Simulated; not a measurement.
The crystal is MoS2 (2H monolayer).

The cell holds 3 atoms: 1 Mo and 2 S. Cell: a = 3.185 Å, b = 3.185 Å, c = 29.500 Å, α = 90.0°, β = 90.0°, γ = 120.0°. Vacuum lies along c.

```xyz
3
Lattice="3.1845 0.0000 0.0000 -1.5923 2.7579 0.0000 0.0000 0.0000 29.5000" Properties=species:S:1:pos:R:3
Mo    0.0000    1.8386   14.7500
S     1.5923    0.9193   16.3126
S     1.5923    0.9193   13.1874
```

The structure was relaxed with PBE. The runs that relaxed it are not among those shown. PAW set soft_2, made with PBE.

Gaps computed with an electronic-structure code without a self-energy: PBE 1.66 eV, PBE+SOC 1.60 eV, r2SCAN 1.74 eV, HSE06 2.13 eV and PBE0 2.78 eV.

Q: What gap should G0W0 on PBE give (12×12×1 mesh, 420 empty bands, screening to 80 eV, default PAW files)?

About 2.41 eV: on its mesh the run moves the gap from 1.66 eV by +0.75 eV. A band edge moves to another state on the way. Among the scalar-relativistic levels given, HSE06 is nearest (−0.28 eV). Spin-orbit coupling is not in that value; its −0.06 eV at the PBE level would bring it to about 2.35 eV. Bands and cutoff are finite, so the gap is not at the basis limit. The miss can reach some tenths of an eV and take either sign; the mesh is an error of its own. The many-body steps are scalar-relativistic: spin-orbit coupling is not in them.

Wall times in the study that this comes from, which may hold more runs than are used here (MoS2, 3 atoms), all on 1 × NVIDIA H100 80GB HBM3 (shared by up to 3 runs) with 3 threads of AMD EPYC 7R13 (Zen 3), shared host:

| run | level | k-mesh | cutoff | empty bands | screening cutoff | frequencies | wall time |
| --- | --- | --- | --- | --- | --- | --- | --- |
| SCF and bands | PBE | 9×9×1 | 420 eV | – | – | – | 10 s |
| G0W0 | PBE | 12×12×1 | 420 eV | 420 | 80 eV | contour deformation | 87 s |
| SCF and bands | HSE06 | 9×9×1 | 420 eV | – | – | – | 23 s |
| SCF and bands | PBE, spin-orbit | 9×9×1 | 420 eV | – | – | – | 8.4 s |
| SCF and bands | r2SCAN | 9×9×1 | 500 eV | – | – | – | 2.6 s |
| SCF and bands | PBE0 | 9×9×1 | 420 eV | – | – | – | 14 s |

[Paths, hosts, dates, memory and timing lines, banners, echoed tables and standing remarks are left out of the program output.]

[Logs are printed without paths, hosts, clocks, repeated set-up lines and the standing remarks that a program may print on its own settings, such as how far it seeks lower states.]

[Runs of the session that timed out or met a known fault of the program may be left out.]

[Cells called generated may have been cut or substituted from an entry of the Crystallography Open Database or the Materials Project.]

[Hosts, paths, dates, database ids (printed as entryN), source tags and the programs' standing remarks are cut or masked in the printed files.]
